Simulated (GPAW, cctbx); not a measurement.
# Sc3CoRe2Bi3: deformation density and structure factors from DFT

Aim: compute the bonding part of the density of Sc3CoRe2Bi3, find which reflections carry it, and see how it biases an ordinary refinement.

The start was made by putting kin elements into a known structure type; the compound need not exist, or be stable, in this form. All numbers below are calculated.

### 1. Relax the structure

The density hangs on the geometry, so cell and atoms are relaxed first, with the symmetry held. The cutoff is set higher than for the density because stress converges slowly with plane waves.

Settings: GPAW 26.7.0, PBE, 570 eV, 5×3×3 k-points (along the axes of the calculation cell), Fermi–Dirac width 0.1 eV, spin-polarised, BFGS to 0.03 eV/Å.

```text
cell
1.0
     0.000000000    0.000000000    3.766000000
     7.421000000    0.000000000    0.000000000
    -3.710500000    6.426774521    0.000000000
Bi Re Co Sc
3 2 1 3
Direct
0.500000000 0.000000000 0.604200000
0.500000000 0.395800000 0.395800000
0.500000000 0.604200000 0.000000000
0.000000000 0.666666667 0.333333333
0.000000000 0.333333333 0.666666667
0.500000000 0.000000000 0.000000000
0.000000000 0.000000000 0.238200000
0.000000000 0.761800000 0.761800000
0.000000000 0.238200000 0.000000000
```

```console
$ OMP_NUM_THREADS=1 mpirun -n 4 gpaw python run.py > gpaw.log
```

```text
BFGS:    0      -58.103198        1.357533
BFGS:    1      -58.181912        1.122447
BFGS:    2      -58.389291        0.359474
BFGS:    3      -58.403292        0.370402
...
BFGS:   12      -58.634825        0.251135
BFGS:   13      -58.645534        0.052712
BFGS:   14      -58.646501        0.023045
cell  3.5148 7.6820 7.6820  120.00 90.00 90.00
volume 179.635 A^3, largest force 0.005 eV/A, largest stress 0.18 GPa
```

After 14 steps the volume has changed by 0.0 % and the energy by -0.543 eV; the largest stress left is 0.18 GPa. It took 19 min on 4 cores of Arm Neoverse V1 (shared host), peak memory 2 GiB.

Relaxed structure: P-62m (no. 189), a = 7.6820 Å, b = 7.6820 Å, c = 3.5148 Å, α = 90.00°, β = 90.00°, γ = 120.00°.

| atom | mult. | x | y | z |
| --- | --- | --- | --- | --- |
| Bi1 | 3 | 0 | 0.6083 | 1/2 |
| Re1 | 2 | 2/3 | 1/3 | 0 |
| Co1 | 1 | 0 | 0 | 1/2 |
| Sc1 | 3 | 0 | 0.2581 | 0 |

### 2. Density and charge transfer

X-rays see the whole electron density, so the PAW density is rebuilt with its core regions. Subtracting spherical free atoms from the same code cancels the cores and leaves the deformation density Δρ, the part due to bonding.

Settings: PBE, 450 eV, 7×4×4 k-points (along the axes of the calculation cell), Fermi–Dirac width 0.1 eV, spin-polarised; primitive cell of 9 atoms.

```console
$ OMP_NUM_THREADS=1 mpirun -n 4 gpaw python run.py > gpaw.log
```

```text
|iter:   1|       0s |  -61.988151 | +0.79 |       |  +2.0047|
|iter:   2|       6s |  -59.378187 | +0.04 | -1.09 |  +1.9129|
|iter:   3|      11s |  -58.523999 | -0.43 | -1.18 |  +1.6881|
...
|iter:  20|     104s |  -58.267428c| -6.94 | -5.72c|  +0.0000|
|iter:  21|     109s |  -58.267427c| -7.33 | -5.85c|  +0.0000|
|iter:  22|     112s |  -58.267427c| -7.48c| -6.36c|  +0.0000|
```

```text
grid (36, 80, 80)  electrons 489.000  moved by bonding 2.064 e
deformation density beyond 0.5 A of the nuclei: max 0.240, min -0.126 e/A^3
atom        x       y       z   Voronoi charge  moment
Bi1    0.5000  0.0000  0.6083      0.188       0.00
Bi2    0.5000  0.3917  0.3917      0.188       0.00
Bi3    0.5000  0.6083  0.0000      0.188       0.00
Re4    0.0000  0.6667  0.3333     -0.209       0.00
Re5    0.0000  0.3333  0.6667     -0.209       0.00
Co6    0.5000  0.0000  0.0000     -0.432       0.00
Sc7    0.0000  0.0000  0.2581      0.095      -0.00
Sc8    0.0000  0.7419  0.7419      0.095      -0.00
Sc9    0.0000  0.2581  0.0000      0.095      -0.00
mean inner potential of superposed free atoms 25.924 V
total magnetic moment 0.000 muB
```

Deformation density in a plane through the shortest contact of the Co atom at the origin, in 0.01 e/Å³ (clipped at ±99); x from -1.6 to 4.2 Å, y from 2.4 down to -2.4 Å:

```text
  6   4   2  -3   .   .  11  -1  -3  -2  -2  -3  -2  -4  -4  -4
  2   3   1  -3  -4  -2   0  -4  -3  -2  -2  -2  -2  -3  -3  -2
  2   3   2   1   1   1   1  -1  -2  -3  -3  -2   0   0   0  -1
  3   3   3   3   3   5   4   2   0  -3  -4  -3  -2  -1   0  -1
  2   3   2   2   7   8   6   4   1  -2  -2   1  -3  -3  -1   0
  1   2   3  -7   .  -2   7   5   3   0   3   .  -3  -4  -1   0
  1   1   4   .   .   .   9   5   2  -1   .   .   .   0  -2  -1
  1   1  -2  -3   . -16   3   3   1  -4 -12   .   5  -3  -3  -2
  1   1  -1  -1   4   2   2   3   2  -1  -2   0  -1  -3  -3  -3
 -2   1   1   1   2   2   3   3   3   2   3   3   2   0  -1  -3
 -4  -1   1   1   1   2   2   3   3   2   5   6   5   3   0  -3
 -4  -3   0  -1  -1   0   2   3   2  -1  11   7   7   5   2  -2
 -4  -4  -2  -2  -2  -1   1   2   4  -5   .   .   8   5   3   0
```

Atoms in or within 0.15 Å of the plane: Co (0.0, 0.0), Sc (2.6, 0.0) Å. Dots mark points within about 0.45 Å of a nucleus; large values next to them are atomic features.

Co gains most (-0.43 e) and Bi loses most (+0.19 e), which isn't the order of electronegativity: valence and coordination count too, and Voronoi cells cut space at the midplane whatever the atoms' sizes. Along the shortest contact from the Co atom at the map's origin, Co–Sc at 2.65 Å, Δρ is +0.04 e/Å³ at the midpoint; the highest value on the line, +0.18, lies at the edge of the range, 0.5 Å from Co, and is an atomic rather than a bond feature: little piles up between the atoms. At the midpoints of other shortest contacts it is +0.09 (Re–Sc, 2.89 Å), +0.03 (Bi–Re, 2.95 Å), +0.01 (Bi–Co, 3.01 Å) and -0.01 (Bi–Sc, 3.18 Å) e/Å³. Point values carry grid noise of about 0.01 e/Å³. The moments given at the start die out. The run needed 22 iterations, 2.2 min.

### 3. From the density to structure factors

The Fourier components of Δρ, added to those of the free atoms, give the static X-ray structure factors; the Mott–Bethe relation turns them into the Fourier components V of the potential that fast electrons feel.

```text
static structure factors of the conventional cell: F in electrons, V (Mott-Bethe) in volts
   h  k  l      d  |F| table  |F| free   |F| DFT   change   |V| free  |V| DFT  change %
   1  0  0  6.6528    74.038    73.925    73.728   -0.196     1.389    1.610     16.0
   1  1  0  3.8410   139.437   139.322   139.313   -0.009     3.163    3.168      0.2
   0  0  1  3.5148    62.131    62.049    61.366   -0.683     0.300    0.515     71.8
   2  0  0  3.3264    44.643    44.603    44.780    0.177     1.184    1.134     -4.2
   1  0  1  3.1077    33.383    33.372    33.800    0.428     0.918    0.813    -11.5
   1  1  1  2.5930   265.484   265.376   265.311   -0.066     8.166    8.174      0.1
   2  1  0  2.5145   132.293   132.210   131.876   -0.334     4.770    4.821      1.1
   2  0  1  2.4160   197.118   196.903   196.857   -0.045     6.473    6.480      0.1
   3  0  0  2.2176   291.905   291.568   290.870   -0.698     8.917    9.004      1.0
   2  1  1  2.0451   101.554   101.375   101.191   -0.185     2.973    2.999      0.9
   2  2  0  1.9205   132.184   131.959   131.845   -0.114     3.200    3.212      0.4
   3  0  1  1.8755     8.117     8.220     8.360    0.140     0.028    0.040     45.6
   3  1  0  1.8452   165.007   164.987   164.879   -0.108     3.772    3.781      0.2
   0  0  2  1.7574   362.099   361.712   362.028    0.316    10.031   10.006     -0.2
```

The largest X-ray change is -0.70 e on 300, 0.2 % of |F|. For electrons V goes as (Z − F)/g², so a change of F counts against Z − F, which is small at low angle and wherever the atoms' terms cancel: |V| of 001 moves by +71.8 % (0.30 to 0.52 V) against -1.1 % in |F|. The last three rows still change by up to 0.32 e; the table stops while the angles are still low. The tabulated Hartree–Fock atoms differ from the free DFT atoms by up to 0.39 e, so the choice of reference atom matters too.

### 4. How cheap can the run be?

Cutoff and k-mesh: one is changed at a time, to find what the result needs.

```
         run  ΔF 300 (e)  ΔF 001 (e)  ΔF 101 (e)  q(Co) (e)  moved (e)     time
450 eV 7×4×4      -0.698      -0.683      +0.428     -0.432      2.064  2.2 min
250 eV 7×4×4      -0.720      -0.665      +0.430     -0.424      2.041     58 s
350 eV 7×4×4      -0.711      -0.686      +0.427     -0.429      2.104     88 s
750 eV 7×4×4      -0.696      -0.680      +0.429     -0.430      2.088  4.5 min
450 eV 2×1×1      -0.666      -0.879      +0.405     -0.427      2.179     42 s
450 eV 4×2×2      -0.655      -0.641      +0.407     -0.433      2.021     67 s
```

Within 0.01 e of the base on all three: 750 eV 7×4×4. The largest error, 0.196 e, comes with 450 eV 2×1×1. Times are from shared hosts.

### 5. What a spherical-atom refinement makes of it

Routine crystallography fits spherical atoms. To see the bias, intensities are simulated from tabulated atoms plus the DFT change ΔF, so that bonding alone can misfit (5966 reflections of the full sphere, merged to the counts below, to 0.5 Å, 0.5 % proportional noise plus counting noise, assumed isotropic U as listed, Δρ smeared by the mean U) and refined with cctbx over different ranges.

| range | data | R1 | GooF | U Bi1 (true 0.0067) | U Re1 (true 0.007) | U Co1 (true 0.0103) | U Sc1 (true 0.0112) | largest shift (Å) | Δρ max, min (e/Å³) |
| --- | --- | --- | --- | --- | --- | --- | --- | --- | --- |
| all data | 599 | 0.0033 | 0.99 | 0.0067 | 0.0070 | 0.0103 | 0.0111 | 0.0002 | 0.47, -0.41 |
| low resolution, d > 0.84 | 141 | 0.0024 | 1.05 | 0.0066 | 0.0070 | 0.0103 | 0.0112 | 0.0005 | 0.16, -0.15 |
| high order, d < 0.75 | 403 | 0.0041 | 0.98 | 0.0067 | 0.0070 | 0.0102 | 0.0111 | 0.0001 | 0.39, -0.29 |
| occupancies free, d > 0.7 | 231 | 0.0024 | 0.98 | 0.0066 | 0.0071 | 0.0103 | 0.0113 | 0.0006 | 0.19, -0.22 |

With all data GooF is 0.99, so at this noise the bonding hardly shows; the top residual peak lies 1.76 Å from Bi and 1.76 Å from Bi. No U is off by more than 3 s.u. at low resolution. With Bi1 held at 1 and the scale free, the other occupancies refine to Re1 1.002(0.001), Co1 1.001(0.004) and Sc1 1.001(0.003), within three s.u. of full.

### 6. Answer

Bonding moves 2.06 e in the primitive cell of Sc3CoRe2Bi3 and changes the structure factors of the conventional cell in the table above by at most 0.70 e (300, 0.2 %), and among reflections above 2 % of the strongest by up to 1.7 % (301). The shortest bond, Co–Sc, has Δρ = +0.04 e/Å³ at its midpoint. Within 0.01 e of the base on all three: 750 eV 7×4×4. The largest error, 0.196 e, comes with 450 eV 2×1×1. With all data GooF is 0.99, so at this noise the bonding hardly shows. Limits: static density, frozen cores, no spin–orbit coupling.

[Outputs are excerpts: Python notices, other lines and further rows are left out; steps that failed or that the build refused (PBEsol, TPSS) are not shown.]

[Logs are printed without paths, hosts, clocks, repeated set-up lines and the standing remarks that a program may print on its own settings, such as how far it seeks lower states.]
